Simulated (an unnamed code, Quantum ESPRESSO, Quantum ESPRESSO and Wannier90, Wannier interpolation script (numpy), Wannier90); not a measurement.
# Berry curvature and Hall response of 1T MnS2 monolayer

Wanted: a Wannier model of 1T MnS2 monolayer with spin–orbit coupling, checked against the run, and its Hall response.

Calculated with Quantum ESPRESSO and Wannier90; PBE with U = 4 eV on Mn, plane waves, spinors with spin–orbit coupling; Wannier interpolation.

### Step 1. The starting structure

The cell holds 3 atoms: 1 Mn and 2 S. Its edges and angles: a = 3.348 Å, b = 3.348 Å, c = 15.820 Å, α = 90.0°, β = 90.0°, γ = 120.0°. own sheet built from covalent radii, 13 A of vacuum; start for a relaxation. Vacuum lies along c.

 

### Step 2. Coarse relaxation

The built sheet is only a guess, so atoms and in-plane cell are relaxed first, cheaply: no spin–orbit coupling and a coarse mesh. The height of the cell is held.

input.yaml reads:

```yaml
crystal:
  lattice:
    - [3.34768, 0.0, 0.0]
    - [-1.67384, 2.899176, 0.0]
    - [0.0, 0.0, 15.82]
  atoms:
    - { symbol: Mn, position: [0.0, 0.0, 0.5], spin: 4.0 }
    - { symbol: S, position: [0.33333333, 0.66666667, 0.58899497] }
    - { symbol: S, position: [0.66666667, 0.33333333, 0.41100503] }
magnetization:
  spin_polarized: true
kpoints:
  mp_grid: { grid: [6, 6, 1] }
scf:
  occupations: { method: fermi_dirac, width: 0.05 }
  max_iter: 100
hamiltonian:
  xc: pbe
  hubbard: { sites: [{ species: Mn, l: d, u_eff: 4.0 }] }
relax:
  adjacent_minimum: "off"
  f_tol: 0.05
  max_steps: 40
  cell: { fix: [c, alpha, beta] }
```

Run with:

```console
> dft run input.yaml --threads 4 --pin off --max-ram 10240MiB --backend cpu --events-out ev --progress --plain --runs-dir out
```

Numbers of over 12 decimals in the logs are rounded to 6 here.

Log:

```text
Mn: projections on atomic orbitals take those of the free atom [Ne] 3s2 3p6 3d5 4s2, of charge +0.00 (hamiltonian.pseudopotentials.projection_atoms); the dataset's partial waves leave at most 9.0e-7 of an orbital's norm unspanned inside its sphere
[...]
F+E_penalty+E_count = -5702.38700776 eV   max|allowed force component| = 6.013e-4 eV/Å   (the final SCF, on the basis selected at the relaxed cell)
  cell:  # Å, volume = 167.6800 Å³
    - [3.498421, 0.0, 0]
    - [-1.749211, 3.029722, 0]
    - [0, 0, 15.82]
  atoms:
    - { symbol: Mn, position: [0, 0, 0.500000] }
    - { symbol: S, position: [0.333333, 0.666667, 0.582744] }
    - { symbol: S, position: [0.666667, 0.333333, 0.417256] }
[key lines of the parts left out:]
SCF converged after 9 iterations
Magnetization: 3.0000 μB (15.0000 up, 12.0000 down)
Free energy (F): -5702.387008 eV
Fermi energy:    -1.255759 eV
P = ⅓ Tr σ = 0.0079 GPa (0.079 kbar)
```

Wall time 6.4 s (4 threads of Arm Neoverse V1, shared host); peak memory 0.47 GiB; 21 s of CPU time.

Relaxation path:

```
step  energy less that of the first step (eV)  largest force component (eV/Å)  pressure (GPa)  volume (Å³)
   1                                   0.0000                          0.2720            0.75       153.54
   2                                  -0.0878                          0.0827            0.35       165.10
   3                                  -0.0909                          0.0096            0.05       167.31
   4                                  -0.0910                          0.0008            0.00       167.68
  5*                                  -0.0919                          0.0006            0.01       167.68
```

Relaxation steps marked * repeat the geometry before them on a plane-wave basis chosen anew for their cell, so energy and pressure can jump there.

The run keeps the 12 symmetry operations that it works with, so distortions that break them were not tested.

```
cell as run  before  after  change
      a (Å)   3.348  3.498  +4.5 %
      b (Å)   3.348  3.498  +4.5 %
```

The atoms that moved most (Å, along periodic axes as changes of fractional coordinates times the final cell, across vacuum about the mean position):

```
atom     dx     dy      dz  length
  S2  0.000  0.000  -0.099   0.099
  S3  0.000  0.000   0.099   0.099
```

The relaxed structure:

```xyz
3
Lattice="3.4984 0.0000 0.0000 -1.7492 3.0297 0.0000 0.0000 0.0000 15.8200" Properties=species:S:1:pos:R:3
Mn    0.0000    0.0000    7.9100
S     0.0000    2.0198    9.2190
S     1.7492    1.0099    6.6010
```

### Step 3. Relaxation

A finer mesh and a tighter force limit finish the relaxation; a new start also renews the basis for the changed cell.

input.yaml, the sections that differ from step 2:

```yaml
crystal:
  lattice:
    - [3.4984212861, 0.0, 0.0]
    - [-1.7492106431, 3.0297217069, 0.0]
    - [0.0, 0.0, 15.82]
  atoms:
    - { symbol: Mn, position: [0.0, 0.0, 0.5], spin: 4.0 }
    - { symbol: S, position: [0.3333333333, 0.6666666667, 0.5827437826] }
    - { symbol: S, position: [0.6666666667, 0.3333333333, 0.4172562174] }
kpoints:
  mp_grid: { grid: [8, 8, 1] }
relax:
  adjacent_minimum: "off"
  f_tol: 0.01
  max_steps: 60
  cell: { fix: [c, alpha, beta] }
# magnetization, scf, hamiltonian: as in step 2
```

Log:

```text
[...]
Crystal: 3 atoms, lattice volume = 167.680 Å³
Basis set: ecut = 420 eV, 3275 PW (Γ), exchange–correlation on 48×48×216 points (8 copies of the dense FFT grid, shifted against one another)
Bands: 20, of which v1, the nominal top of the filled ones, is band 14 counted from 1 (13 counted from 0)
Symmetry: 12 space group operations
[...]
Occupation matrices written to <dir>
--- Relaxed structure (2 steps of the walk, 2 accepted, 1 SCFs on fresh bases) ---
[...]
cell:  # Å, volume = 167.6014 Å³
    - [3.497601, 2.8860797850251083e-11, 0]
    - [-1.748800, 3.029011, 0]
    - [0, 0, 15.82]
  atoms:
    - { symbol: Mn, position: [0, 0, 0.500000] }
    - { symbol: S, position: [0.333333, 0.666667, 0.582912] }
    - { symbol: S, position: [0.666667, 0.333333, 0.417088] }
[key lines of the parts left out:]
SCF converged after 8 iterations
Magnetization: 3.0000 μB (15.0000 up, 12.0000 down)
Free energy (F): -5702.401821 eV
Fermi energy:    -1.335945 eV
P = ⅓ Tr σ = 0.0120 GPa (0.120 kbar)
```

The job ended after 5.2 s (4 threads; peak memory 0.48 GiB).

Little changed from the start: no atom moved by 0.005 Å and no cell edge by 0.1 %.

The relaxations use PAW potentials, the runs below norm-conserving ones.

### Step 4. Self-consistent run

Anomalous and spin Hall currents need spin–orbit coupling here, so the states are spinors from the start. The run fixes the density and the energy scale for the windows of the Wannier step. With the coupling on, the direction of the moments lowers the symmetry and decides which components may be finite.

Starting order: parallel moments, majority spin along (0.00, 0.00, 1.00).

scf.in reads:

```
&control
  calculation = 'scf', prefix = 'w', outdir = './tmp', pseudo_dir = './pseudo'
/
&system
  ibrav = 0, nat = 3, ntyp = 2
  ecutwfc = 98
  occupations = 'smearing', smearing = 'fd', degauss = 0.003675
  nbnd = 39
  noncolin = .true., lspinorb = .true.
  starting_magnetization(1) = 0.400, angle1(1) = 0.0000, angle2(1) = 0.0000
/
&electrons
  conv_thr = 1e-09, mixing_beta = 0.4, mixing_mode = 'TF', electron_maxstep = 100
/
CELL_PARAMETERS angstrom
 3.49760050 0.00000000 0.00000000
 -1.74880025 3.02901089 -0.00000000
 0.00000000 -0.00000000 15.82000000
ATOMIC_SPECIES
 Mn 1.0 Mn.upf
 S 1.0 S.upf
ATOMIC_POSITIONS crystal
 Mn 0.00000000 0.00000000 0.50000000
 S 0.33333333 0.66666667 0.58291238
 S 0.66666667 0.33333333 0.41708762
K_POINTS automatic
 7 7 1 0 0 0
HUBBARD ortho-atomic
 U Mn-3d 4.0
```

Run with:

```console
> OMP_NUM_THREADS=1 mpirun -n 4 pw.x -nk 4 -in scf.in > scf.out
```

Log:

```text
[excerpt: banner, timings and solver notes left out]
Program PWSCF v.7.5 starts
     bravais-lattice index     =            0
     lattice parameter (alat)  =       6.6095  a.u.
     unit-cell volume          =    1131.0300 (a.u.)^3
     number of atoms/cell      =            3
     number of atomic types    =            2
     number of electrons       =        27.00
     number of Kohn-Sham states=           39
     kinetic-energy cutoff     =      98.0000  Ry
     charge density cutoff     =     392.0000  Ry
     scf convergence threshold =      1.0E-09
     mixing beta               =       0.4000
     number of iterations used =            8  TF        mixing
     Exchange-correlation= PBE
                           (   1   4   3   4   0   0   0)
     Noncollinear calculation with spin-orbit
     Hubbard projectors: ortho-atomic
     Hubbard parameters of DFT+U (Dudarev formulation) in eV:
     U(Mn-3d) =  4.0000
     Internal variables: lda_plus_u =T, lda_plus_u_kind = 0
     Internal variables: orbital_resolved =F, hub_pot_fix =F, apply_U = F
     celldm(1)=   6.609507  celldm(2)=   0.000000  celldm(3)=   0.000000
     celldm(4)=   0.000000  celldm(5)=   0.000000  celldm(6)=   0.000000
     crystal axes: (cart. coord. in units of alat)
               a(1) = (   1.000000   0.000000   0.000000 )
               a(2) = (  -0.500000   0.866025  -0.000000 )
               a(3) = (   0.000000  -0.000000   4.523101 )
     reciprocal axes: (cart. coord. in units 2 pi/alat)
               b(1) = (  1.000000  0.577350  0.000000 )
               b(2) = ( -0.000000  1.154701  0.000000 )
               b(3) = ( -0.000000  0.000000  0.221087 )
     PseudoPot. # 1 for Mn read from file:
     ./pseudo/Mn.upf
     Pseudo is Norm-conserving + core correction, Zval = 15.0
     Generated using ONCVPSP code by D. R. Hamann
     PseudoPot. # 2 for S  read from file:
     ./pseudo/S.upf
     Pseudo is Norm-conserving + core correction, Zval =  6.0
     Generated using ONCVPSP code by D. R. Hamann
     atomic species   valence    mass     pseudopotential
     Mn               15.00     1.00000     Mn( 1.00)
     S                 6.00     1.00000     S ( 1.00)
     12 Sym. Ops., with inversion, found
   Cartesian axes
     site n.     atom                  positions (alat units)
         1        Mn     tau(   1) = (   0.0000000   0.0000000   2.2615505  )
[... cut ...]
    -3.3502  -2.7448  -2.5053  -0.9707  -0.5128   1.1850   1.3278   1.7461
     2.0832   2.1517   4.9474   5.1874   5.7851   5.9909   6.1622
          k = 0.1429 0.5774 0.0000 ( 18504 PWs)   bands (ev):
   -83.1983 -79.3107 -52.5539 -52.1546 -51.6355 -48.2703 -47.8486 -47.5169
   -13.6401 -13.4439 -13.2370 -13.2054  -7.6922  -6.8329  -6.6767  -6.3314
    -6.0253  -5.5159  -5.5053  -4.9907  -4.9660  -4.2454  -3.8019  -3.4505
    -3.3779  -3.3207  -3.0294  -0.7590  -0.5738   1.0843   1.3835   1.7555
     2.2161   2.2695   4.6945   5.1473   5.9160   5.9548   6.5760
          k = 0.2857 0.4949 0.0000 ( 18480 PWs)   bands (ev):
   -83.1982 -79.3107 -52.5542 -52.1546 -51.6359 -48.2707 -47.8485 -47.5174
   -13.6092 -13.3846 -13.2477 -13.1164  -7.3311  -7.1500  -6.6352  -5.9434
    -5.8886  -5.6534  -5.4600  -5.4180  -5.0495  -4.2644  -4.0245  -3.8044
    -3.5408  -3.2307  -3.1655  -1.1401  -0.6648   1.3306   1.4689   1.7658
     1.9699   2.0906   5.3940   5.8676   6.2312   6.2980   7.2224
     the Fermi energy is    -1.2788 ev
!    total energy              =    -261.92111627 Ry
     estimated scf accuracy    <          4.6E-10 Ry
     smearing contrib. (-TS)   =      -0.00022096 Ry
     internal energy E=F+TS    =    -261.92089530 Ry
     The total energy is F=E-TS. E is the sum of the following terms:
     one-electron contribution =    -865.11666450 Ry
     hartree contribution      =     433.36659518 Ry
     xc contribution           =     -49.23684431 Ry
     ewald contribution        =     218.94168752 Ry
     Hubbard energy            =       0.12433080 Ry
     total magnetization       =    -0.00    -0.00     3.00 Bohr mag/cell
     absolute magnetization    =     4.92 Bohr mag/cell
     convergence has been achieved in  23 iterations
     XML data file, charge density, pseudopotentials, collected wavefunctions
     Called by init_run:
     Called by electrons:
     Called by c_bands:
     Called by *egterg:
     Called by h_psi:
     General routines
     Parallel routines
     Hubbard U routines
=------------------------------------------------------------------------------=
   JOB DONE.
=------------------------------------------------------------------------------=
Note: The following floating-point exceptions are signalling: IEEE_UNDERFLOW_FLAG
Note: The following floating-point exceptions are signalling: IEEE_UNDERFLOW_FLAG
Note: The following floating-point exceptions are signalling: IEEE_UNDERFLOW_FLAG
Note: The following floating-point exceptions are signalling: IEEE_UNDERFLOW_FLAG
Note: The following floating-point exceptions are signalling: IEEE_UNDERFLOW_FLAG
Note: The following floating-point exceptions are signalling: IEEE_UNDERFLOW_FLAG
Note: The following floating-point exceptions are signalling: IEEE_UNDERFLOW_FLAG
```

This step gave:

```
Fermi energy           : -1.279 eV
magnetization          : 0, 0, 3 μB
absolute magnetization : 4.92 μB
```

Spin moment in the sphere by atom:

```
atom  x (μB)  y (μB)  z (μB)  size
 Mn1    0.00    0.00    3.68  3.68
  S2    0.00    0.00   -0.35  0.35
  S3    0.00    0.00   -0.35  0.35
```

The run ends ferromagnetic, in the typed pattern.

### Step 5. States along a path

A path that lies mostly off the mesh serves as the test of the interpolation.

bands.in reads:

```
&control
  calculation = 'bands', prefix = 'w', outdir = './tmp', pseudo_dir = './pseudo', verbosity = 'low'
/
&system
  ibrav = 0, nat = 3, ntyp = 2
  ecutwfc = 98
  occupations = 'smearing', smearing = 'fd', degauss = 0.003675
  nbnd = 39
  noncolin = .true., lspinorb = .true.
  starting_magnetization(1) = 0.400, angle1(1) = 0.0000, angle2(1) = 0.0000
/
&electrons
  conv_thr = 1e-09, mixing_beta = 0.4, mixing_mode = 'TF', electron_maxstep = 100, diago_full_acc = .true.
/
CELL_PARAMETERS angstrom
 3.49760050 0.00000000 0.00000000
 -1.74880025 3.02901089 -0.00000000
 0.00000000 -0.00000000 15.82000000
ATOMIC_SPECIES
 Mn 1.0 Mn.upf
 S 1.0 S.upf
ATOMIC_POSITIONS crystal
 Mn 0.00000000 0.00000000 0.50000000
 S 0.33333333 0.66666667 0.58291238
 S 0.66666667 0.33333333 0.41708762
K_POINTS crystal_b
4
 0.00000000 0.00000000 0.00000000 10
 0.50000000 0.00000000 -0.00000000 10
 0.33333333 0.33333333 -0.00000000 10
 0.00000000 0.00000000 0.00000000 10
HUBBARD ortho-atomic
 U Mn-3d 4.0
```

Run with:

```console
> OMP_NUM_THREADS=1 mpirun -n 4 pw.x -nk 4 -in bands.in > bands.out
```

Log:

```text
[excerpt: banner, timings and solver notes left out]
[banner, memory and clock lines left out]
     bravais-lattice index     =            0
     lattice parameter (alat)  =       6.6095  a.u.
     unit-cell volume          =    1131.0300 (a.u.)^3
     number of atoms/cell      =            3
     number of atomic types    =            2
     number of electrons       =        27.00
     number of Kohn-Sham states=           39
     kinetic-energy cutoff     =      98.0000  Ry
     charge density cutoff     =     392.0000  Ry
     Exchange-correlation= PBE
[...]
     Hubbard U routines
Note: The following floating-point exceptions are signalling: IEEE_UNDERFLOW_FLAG
Note: The following floating-point exceptions are signalling: IEEE_UNDERFLOW_FLAG
Note: The following floating-point exceptions are signalling: IEEE_UNDERFLOW_FLAG
Note: The following floating-point exceptions are signalling: IEEE_UNDERFLOW_FLAG
Note: The following floating-point exceptions are signalling: IEEE_UNDERFLOW_FLAG
Note: The following floating-point exceptions are signalling: IEEE_UNDERFLOW_FLAG
Note: The following floating-point exceptions are signalling: IEEE_UNDERFLOW_FLAG
```

### Step 6. States on the Wannier mesh

This interface needs every point of a uniform mesh, without symmetry, and many empty states for the outer window.

nscf.in reads:

```
&control
  calculation = 'nscf', prefix = 'w', outdir = './tmp', pseudo_dir = './pseudo', verbosity = 'low'
/
&system
  ibrav = 0, nat = 3, ntyp = 2
  ecutwfc = 98
  occupations = 'smearing', smearing = 'fd', degauss = 0.003675
  nbnd = 102
  noncolin = .true., lspinorb = .true.
  starting_magnetization(1) = 0.400, angle1(1) = 0.0000, angle2(1) = 0.0000
  nosym = .true., noinv = .true.
/
&electrons
  conv_thr = 1e-09, mixing_beta = 0.4, mixing_mode = 'TF', electron_maxstep = 100, diago_full_acc = .true.
/
CELL_PARAMETERS angstrom
 3.49760050 0.00000000 0.00000000
 -1.74880025 3.02901089 -0.00000000
 0.00000000 -0.00000000 15.82000000
ATOMIC_SPECIES
 Mn 1.0 Mn.upf
 S 1.0 S.upf
ATOMIC_POSITIONS crystal
 Mn 0.00000000 0.00000000 0.50000000
 S 0.33333333 0.66666667 0.58291238
 S 0.66666667 0.33333333 0.41708762
K_POINTS crystal
25
 0.0000000000 0.0000000000 0.0000000000 0.04000000
 0.0000000000 0.2000000000 0.0000000000 0.04000000
 0.0000000000 0.4000000000 0.0000000000 0.04000000
 ... (the rest of the uniform mesh)
HUBBARD ortho-atomic
 U Mn-3d 4.0
```

Run with:

```console
> OMP_NUM_THREADS=1 mpirun -n 4 pw.x -nk 4 -in nscf.in > nscf.out
```

Log:

```text
[excerpt: banner, timings and solver notes left out]
[banner, memory and clock lines left out]
     bravais-lattice index     =            0
     lattice parameter (alat)  =       6.6095  a.u.
     unit-cell volume          =    1131.0300 (a.u.)^3
     number of atoms/cell      =            3
     number of atomic types    =            2
     number of electrons       =        27.00
     number of Kohn-Sham states=          102
     kinetic-energy cutoff     =      98.0000  Ry
     charge density cutoff     =     392.0000  Ry
[...]
Hubbard U routines
Note: The following floating-point exceptions are signalling: IEEE_UNDERFLOW_FLAG
Note: The following floating-point exceptions are signalling: IEEE_UNDERFLOW_FLAG
Note: The following floating-point exceptions are signalling: IEEE_UNDERFLOW_FLAG
Note: The following floating-point exceptions are signalling: IEEE_UNDERFLOW_FLAG
Note: The following floating-point exceptions are signalling: IEEE_UNDERFLOW_FLAG
Note: The following floating-point exceptions are signalling: IEEE_UNDERFLOW_FLAG
Note: The following floating-point exceptions are signalling: IEEE_UNDERFLOW_FLAG
[key lines of the parts left out:]
the Fermi energy is    -1.3370 ev
```

### Step 7. The interface to Wannier90

Overlaps between neighbouring points give spreads and the position operator; the spin matrices serve the spin current.

pw2wan.in reads:

```
&inputpp
  outdir = './tmp', prefix = 'w', seedname = 'w'
  write_mmn = .true., write_amn = .true., write_spn = .true., spn_formatted = .true.
/
```

Run with:

```console
> OMP_NUM_THREADS=1 mpirun -n 4 pw2wannier90.x -in pw2wan.in > pw2wannier90.out
```

Log:

```text
[excerpt: banner, timings and solver notes left out]
[banner, memory and clock lines left out]
     Reading nscf_save data
     ./tmp/w.save/
     IMPORTANT: XC functional enforced from input :
     Exchange-correlation= PBE
                           (   1   4   3   4   0   0   0)
     Any further DFT definition will be discarded
     Please, verify this is what you really want
     Reading collected, re-writing distributed wavefunctions
      Spin CASE ( non-collinear )
  Wannier mode is: standalone
  -----------------
  *** Reading nnkp
  -----------------
[...]
0.000000    0.000000    2.261550  2  1  1    1.000000
[... cut ...]
  *** Compute  A projections
  Number of local k points =       25
  AMN calculated
  ---------------
  *** Compute  M
  ---------------
  Number of local k points =       25
  MMN calculated
  ------------------
  *** Compute  Spin
  ------------------
  Number of local k points =       25
  SPIN calculated
  *** Orbital terms are not computed
  *** SHC terms are not computed
  ----------------
  *** Write bands
  ----------------
  *** Plot info is not printed
  *** Parity info is not printed
  ------------
  *** Stop pp
  ------------
     Internal routines:
     Internal routines:
```

(Part 1 of 3 ends here.)

[Logs and program files are shortened in this print: banners, set-up blocks, solver, clock and traceback lines can be left out without a mark of their own.]

[Logs are printed without paths, hosts, clocks, repeated set-up lines and the standing remarks that a program may print on its own settings, such as how far it seeks lower states.]

[Hosts, paths, dates, database ids (printed as entryN), source tags and the programs' standing remarks are cut or masked in the printed files.]

[Where a cell is said to come from a database of computed structures, the database is the Materials Project.]

[Lattice constants of own cells that a recipe calls measured were typed without a cited source.]
